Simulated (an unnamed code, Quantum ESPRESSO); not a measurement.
# Charging Ag(111), 4 layers, one monolayer of Li on fcc sites, part 2 of 7

Aim: potential against charge for Ag(111), 4 layers, one monolayer of Li on fcc sites facing a metal electrode, and the capacitance that follows.

Quantum ESPRESSO 7.5; plane-wave DFT, PBE, GBRV ultrasoft pseudopotentials; geometry by the unnamed code with PAW datasets.

So far. Step 2 (Geometry from the unnamed code): The relaxation lowers the energy by 2 meV an atom. Held were the atoms numbered 1 and 2; the forces quoted are those on the free ones.

## (3) SCF with pw.x, with startingpot = atomic

A first try, with the settings that serve most slabs.

Level of this step: plane-wave DFT, PBE, GBRV ultrasoft pseudopotentials (Quantum ESPRESSO 7.5).

The input, q0.try.in:

```
&control
  prefix = 'q0'
  outdir = './out'
  pseudo_dir = './pseudo'
  calculation = 'scf'
  tprnfor = .true.
/
&system
  ibrav = 0
  nat = 5
  ntyp = 2
  ecutwfc = 40
  ecutrho = 200
  occupations = 'smearing'
  smearing = 'mv'
  degauss = 0.02
  assume_isolated = 'esm'
  esm_bc = 'bc3'
  tot_charge = -0.0217
/
&electrons
  conv_thr = 1e-08
  mixing_beta = 0.4
  electron_maxstep = 120
  mixing_mode = 'local-TF'
/
ATOMIC_SPECIES
  Ag  107.8682  ag_pbe_v1.4.uspp.F.UPF
  Li  6.9400  li_pbe_v1.4.uspp.F.UPF
CELL_PARAMETERS angstrom
  2.89206673507891 0.00000000002887 0.00000000000000
  1.44603336751446 2.50460326203269 0.00000000000000
  0.00000000000000 0.00000000000000 25.08408780300000
ATOMIC_POSITIONS crystal
  Ag  -0.000000000000 -0.000000000000 -0.069349329599
  Ag  0.333333333333 0.333333333333 0.024788540601
  Ag  0.666666666667 0.666666666667 0.120429363298
  Ag  -0.000000000000 -0.000000000000 0.217588327960
  Li  0.333333333333 0.333333333333 0.302174220258
K_POINTS automatic
  12 12 1 0 0 0
```

On the command line:

```console
OMP_NUM_THREADS=1 mpirun -n 4 pw.x -nk 4 -in q0.try.in > q0.try.out
```

Output:

```text
Program PWSCF v.7.5 starts
[citation notice left out]

     Parallel version (MPI & OpenMP), running on       4 processor cores
     Number of MPI processes:                 4
     Threads/MPI process:                     1

     MPI processes distributed on     1 nodes
[...]
Current dimensions of program PWSCF are:
     Max number of different atomic species (ntypx) = 10
     Max number of k-points (npk) =  40000
     Max angular momentum in pseudopotentials (lmaxx) =  4
     Message from routine setup:
     using ibrav=0 with symmetry is DISCOURAGED, use correct ibrav instead

     K-points division:     npool     =       4
     Subspace diagonalization in iterative solution of the eigenvalue problem:
     a serial algorithm will be used

     G-vector sticks info
     --------------------
     sticks:   dense  smooth     PW     G-vecs:    dense   smooth      PW
     Sum         421     313    109                58797    41495    7801

     Using Slab Decomposition

     bravais-lattice index     =            0
     lattice parameter (alat)  =       5.4652  a.u.
     unit-cell volume          =    1226.1459 (a.u.)^3
     number of atoms/cell      =            5
     number of atomic types    =            2
     number of electrons       =        79.02
     number of Kohn-Sham states=           47
     kinetic-energy cutoff     =      40.0000  Ry
     charge density cutoff     =     200.0000  Ry
     scf convergence threshold =      1.0E-08
     mixing beta               =       0.4000
     number of iterations used =            8  local-TF  mixing
     Exchange-correlation=  SLA  PW   PBX  PBC
                           (   1   4   3   4   0   0   0)

     Effective Screening Medium Method
     =================================
     Boundary Conditions: Vacuum-Slab-Metal
     total charge in unit cell        =  -0.0217
     grid points for fit at edges     =        4

[...]
PseudoPot. # 1 for Ag read from file:
     ./pseudo/ag_pbe_v1.4.uspp.F.UPF
     Pseudo is Ultrasoft + core correction, Zval = 19.0
     Generated by new atomic code, or converted to UPF format
     Using radial grid of  887 points,  6 beta functions with:
                l(1) =   0
                l(2) =   0
                l(3) =   1
                l(4) =   1
                l(5) =   2
                l(6) =   2
     Q(r) pseudized with  6 coefficients,  rinner =    1.300   1.300   1.300
                                                       1.300   1.300

     PseudoPot. # 2 for Li read from file:
     ./pseudo/li_pbe_v1.4.uspp.F.UPF
     Pseudo is Ultrasoft, Zval =  3.0
     Generated by new atomic code, or converted to UPF format
     Using radial grid of  751 points,  5 beta functions with:
                l(1) =   0
                l(2) =   0
                l(3) =   0
                l(4) =   1
                l(5) =   1
     Q(r) pseudized with 10 coefficients,  rinner =    1.150   1.150   1.150

     atomic species   valence    mass     pseudopotential
     Ag               19.00   107.86820     Ag( 1.00)
     Li                3.00     6.94000     Li( 1.00)

      6 Sym. Ops. (no inversion) found

   Cartesian axes

     site n.     atom                  positions (alat units)
         1        Ag     tau(   1) = (  -0.0000000  -0.0000000  -0.6014953  )
         2        Ag     tau(   2) = (   0.5000000   0.2886751   0.2150012  )
         3        Ag     tau(   3) = (   1.0000000   0.5773503   1.0445335  )
         4        Ag     tau(   4) = (   0.0000000   0.0000000   1.8872333  )
         5        Li     tau(   5) = (   0.5000000   0.2886751   2.6208817  )

     number of k points=    19  Marzari-Vanderbilt smearing, width (Ry)=  0.0200
                       cart. coord. in units 2pi/alat
        k(    1) = (   0.0000000   0.0000000   0.0000000), wk =   0.0138889
        k(    2) = (  -0.0000000   0.0962250   0.0000000), wk =   0.0833333
[...]
k(   19) = (   0.3333333  -0.5773503   0.0000000), wk =   0.0277778

     Dense  grid:    58797 G-vectors     FFT dimensions: (  25,  25, 216)

     Smooth grid:    41495 G-vectors     FFT dimensions: (  24,  24, 192)

     Initial potential from superposition of free atoms

     starting charge      76.5491, renormalised to      79.0217

     negative rho (up, down):  2.192E-03 0.000E+00
     Starting wfcs are   57 randomized atomic wfcs

     Self-consistent Calculation

     iteration #  1     ecut=    40.00 Ry     beta= 0.40
     Davidson diagonalization with overlap
     c_bands:  2 eigenvalues not converged
     c_bands:  2 eigenvalues not converged
     c_bands:  3 eigenvalues not converged
     ethr =  1.00E-02,  avg # of iterations = 33.6

     negative rho (up, down):  9.905E-01 0.000E+00

     total energy              =    -750.40812936 Ry
     estimated scf accuracy    <    3525.75104090 Ry

     iteration #  2     ecut=    40.00 Ry     beta= 0.40
[...]
c_bands:  4 eigenvalues not converged
     c_bands:  5 eigenvalues not converged
     c_bands:  5 eigenvalues not converged
[...]
negative rho (up, down):  1.047E+00 0.000E+00

[...]
total energy              =   -2317.50260960 Ry
     estimated scf accuracy    <   22797.56296406 Ry

[...]
iteration # 10     ecut=    40.00 Ry     beta= 0.40
[...]
c_bands:  1 eigenvalues not converged
     c_bands:  3 eigenvalues not converged
[...]
negative rho (up, down):  2.871E+02 0.000E+00

[...]
total energy              =  -45249.78978207 Ry
     estimated scf accuracy    <   31654.00839703 Ry

     iteration # 11     ecut=    40.00 Ry     beta= 0.40
[...]
[MPI's abort notice left out]
--------------------------------------------------------------------------

"abort". This may have caused other processes in the application to be
terminated by signals sent by prterun (as reported here).
--------------------------------------------------------------------------
```

This try failed: “exit 1”.

The message is a late symptom: the SCF loop had diverged, with an estimated accuracy of 3.17e+04 Ry in its last cycle.

## (4) Self-consistent run

A plain periodic run, loosely converged, makes a sound starting density. Its levels are not used.

q0.pre.in, as its differences from the input of step 3:

```diff
@@ -1,3 +1,3 @@
 &control
-  prefix = 'q0'
+  prefix = 'q0.pre'
   outdir = './out'
@@ -16,8 +16,5 @@
   degauss = 0.02
-  assume_isolated = 'esm'
-  esm_bc = 'bc3'
-  tot_charge = -0.0217
 /
 &electrons
-  conv_thr = 1e-08
+  conv_thr = 1e-05
   mixing_beta = 0.4
```

On the command line:

```console
OMP_NUM_THREADS=1 mpirun -n 4 pw.x -nk 4 -in q0.pre.in > q0.pre.out
```

Output:

```text
[banner, memory and clock lines left out]
Program PWSCF v.7.5 starts
[citation notice left out]

[...]
Message from routine setup:
[...]
bravais-lattice index     =            0
     lattice parameter (alat)  =       5.4652  a.u.
     unit-cell volume          =    1226.1459 (a.u.)^3
     number of atoms/cell      =            5
     number of atomic types    =            2
     number of electrons       =        79.00
     number of Kohn-Sham states=           48
     kinetic-energy cutoff     =      40.0000  Ry
     charge density cutoff     =     200.0000  Ry
     scf convergence threshold =      1.0E-05
     mixing beta               =       0.4000
     number of iterations used =            8  local-TF  mixing
     Exchange-correlation=  SLA  PW   PBX  PBC
                           (   1   4   3   4   0   0   0)

[...]
PseudoPot. # 1 for Ag read from file:
     ./pseudo/ag_pbe_v1.4.uspp.F.UPF
     Pseudo is Ultrasoft + core correction, Zval = 19.0
     Generated by new atomic code, or converted to UPF format
     Using radial grid of  887 points,  6 beta functions with:
                l(1) =   0
                l(2) =   0
                l(3) =   1
                l(4) =   1
                l(5) =   2
                l(6) =   2
     Q(r) pseudized with  6 coefficients,  rinner =    1.300   1.300   1.300
                                                       1.300   1.300

     PseudoPot. # 2 for Li read from file:
     ./pseudo/li_pbe_v1.4.uspp.F.UPF
     Pseudo is Ultrasoft, Zval =  3.0
     Generated by new atomic code, or converted to UPF format
     Using radial grid of  751 points,  5 beta functions with:
                l(1) =   0
                l(2) =   0
                l(3) =   0
                l(4) =   1
                l(5) =   1
     Q(r) pseudized with 10 coefficients,  rinner =    1.150   1.150   1.150

     atomic species   valence    mass     pseudopotential
     Ag               19.00   107.86820     Ag( 1.00)
     Li                3.00     6.94000     Li( 1.00)

      6 Sym. Ops. (no inversion) found

[...]
number of k points=    19  Marzari-Vanderbilt smearing, width (Ry)=  0.0200
[...]
Dense  grid:    58797 G-vectors     FFT dimensions: (  25,  25, 216)

     Smooth grid:    41495 G-vectors     FFT dimensions: (  24,  24, 192)

     Initial potential from superposition of free atoms

     starting charge      76.5491, renormalised to      79.0000

     negative rho (up, down):  2.191E-03 0.000E+00
     Starting wfcs are   57 randomized atomic wfcs

     Self-consistent Calculation

     iteration #  1     ecut=    40.00 Ry     beta= 0.40
     Davidson diagonalization with overlap
     ethr =  1.00E-02,  avg # of iterations =  8.6

     negative rho (up, down):  3.406E-01 0.000E+00

     total energy              =   -1161.73295426 Ry
     estimated scf accuracy    <    2508.25477405 Ry

     iteration #  2     ecut=    40.00 Ry     beta= 0.40
[...]
negative rho (up, down):  2.866E-01 0.000E+00

[...]
total energy              =   -1197.39591059 Ry
     estimated scf accuracy    <      18.52865417 Ry

     iteration #  3     ecut=    40.00 Ry     beta= 0.40
[...]
negative rho (up, down):  2.317E-01 0.000E+00

[...]
total energy              =   -1196.52480752 Ry
     estimated scf accuracy    <      10.07934494 Ry

     iteration #  4     ecut=    40.00 Ry     beta= 0.40
[...]
negative rho (up, down):  1.320E-01 0.000E+00

[...]
total energy              =   -1197.07221504 Ry
     estimated scf accuracy    <       1.82775806 Ry

     iteration #  5     ecut=    40.00 Ry     beta= 0.40
[...]
negative rho (up, down):  7.853E-02 0.000E+00

[...]
total energy              =   -1197.09643749 Ry
     estimated scf accuracy    <       0.98624361 Ry

     iteration #  6     ecut=    40.00 Ry     beta= 0.40
[...]
negative rho (up, down):  5.977E-02 0.000E+00

[...]
total energy              =   -1197.13027921 Ry
     estimated scf accuracy    <       1.11044697 Ry

[...]
iteration # 26     ecut=    40.00 Ry     beta= 0.40
[...]
negative rho (up, down):  1.812E-03 0.000E+00

[...]
total energy              =   -1196.92167283 Ry
     estimated scf accuracy    <       0.00001800 Ry

     iteration # 27     ecut=    40.00 Ry     beta= 0.40
[...]
negative rho (up, down):  1.708E-03 0.000E+00

[...]
total energy              =   -1196.92167131 Ry
     estimated scf accuracy    <       0.00011843 Ry

     iteration # 28     ecut=    40.00 Ry     beta= 0.40
[...]
negative rho (up, down):  1.636E-03 0.000E+00

[...]
total energy              =   -1196.92168205 Ry
     estimated scf accuracy    <       0.00006424 Ry

     iteration # 29     ecut=    40.00 Ry     beta= 0.40
[...]
negative rho (up, down):  1.728E-03 0.000E+00

[...]
End of self-consistent calculation

          k = 0.0000 0.0000 0.0000 (  5351 PWs)   bands (ev):

   -87.4499 -87.3865 -87.2442 -87.1706 -50.9593 -50.8707 -50.8350 -50.8350
   -50.8023 -50.8023 -50.7206 -50.6454 -50.6454 -50.6240 -50.5906 -50.5906
   -42.0016  -2.7160  -1.9799  -1.6129  -1.4955  -0.3062  -0.1369  -0.1063
    -0.1063  -0.0043  -0.0043   0.0506   0.0506   0.1881   0.1881   0.7439
     0.8826   0.8826   0.9288   0.9288   1.2659   1.2659   1.5599   1.5599
     2.3776   3.9522   4.6976   7.6054   8.2345   8.7390  10.1538  10.2989

          k =-0.0000 0.0962 0.0000 (  5321 PWs)   bands (ev):

   -87.4492 -87.3857 -87.2434 -87.1698 -50.9581 -50.8691 -50.8432 -50.8370
   -50.8109 -50.8043 -50.7199 -50.6533 -50.6474 -50.6233 -50.5985 -50.5925
   -42.0001  -2.5270  -1.7985  -1.4865  -1.3494  -0.3368  -0.1930  -0.1391
    -0.0460  -0.0144   0.0285   0.0909   0.1259   0.1474   0.2798   0.4314
     0.8088   0.8145   0.9456   1.0042   1.1441   1.2677   1.5328   1.5657
     2.7546   4.1662   5.0560   7.7633   8.4016   8.8670  10.2894  10.4507

[...]
the Fermi energy is     4.6025 ev

!    total energy              =   -1196.92168118 Ry
     estimated scf accuracy    <       0.00000303 Ry
     smearing contrib. (-TS)   =       0.00022276 Ry
     internal energy E=F+TS    =   -1196.92190394 Ry

     The total energy is F=E-TS. E is the sum of the following terms:
     one-electron contribution =   -9274.14671313 Ry
     hartree contribution      =    4639.80557370 Ry
     xc contribution           =    -119.28463496 Ry
     ewald contribution        =    3556.70387045 Ry

     convergence has been achieved in  29 iterations

     negative rho (up, down):  1.728E-03 0.000E+00

     Forces acting on atoms (cartesian axes, Ry/au):

     atom    1 type  1   force =     0.00000000    0.00000000   -0.00600981
     atom    2 type  1   force =     0.00000000    0.00000000    0.00632928
     atom    3 type  1   force =     0.00000000    0.00000000    0.00018480
     atom    4 type  1   force =     0.00000000    0.00000000   -0.00028070
     atom    5 type  2   force =     0.00000000    0.00000000   -0.00022357

     Total force =     0.008737     Total SCF correction =     0.010917
     SCF correction compared to forces is large: reduce conv_thr to get better values

[...]
```

This step gave:

- free energy: -16284.9491 eV
- Fermi energy: 4.603 eV

(Part 2 of 7 ends here.)

[Logs are printed without paths, hosts, clocks, repeated set-up lines and the standing remarks that a program may print on its own settings, such as how far it seeks lower states.]

[Hosts, paths, dates, database ids (printed as entryN), source tags and the programs' standing remarks are cut or masked in the printed files.]

[Maps of the electrostatic potential energy from the unnamed code leave out the sawtooth potential of an applied field or a dipole correction, so their vacuum need not be flat; planar profiles and work functions include it.]
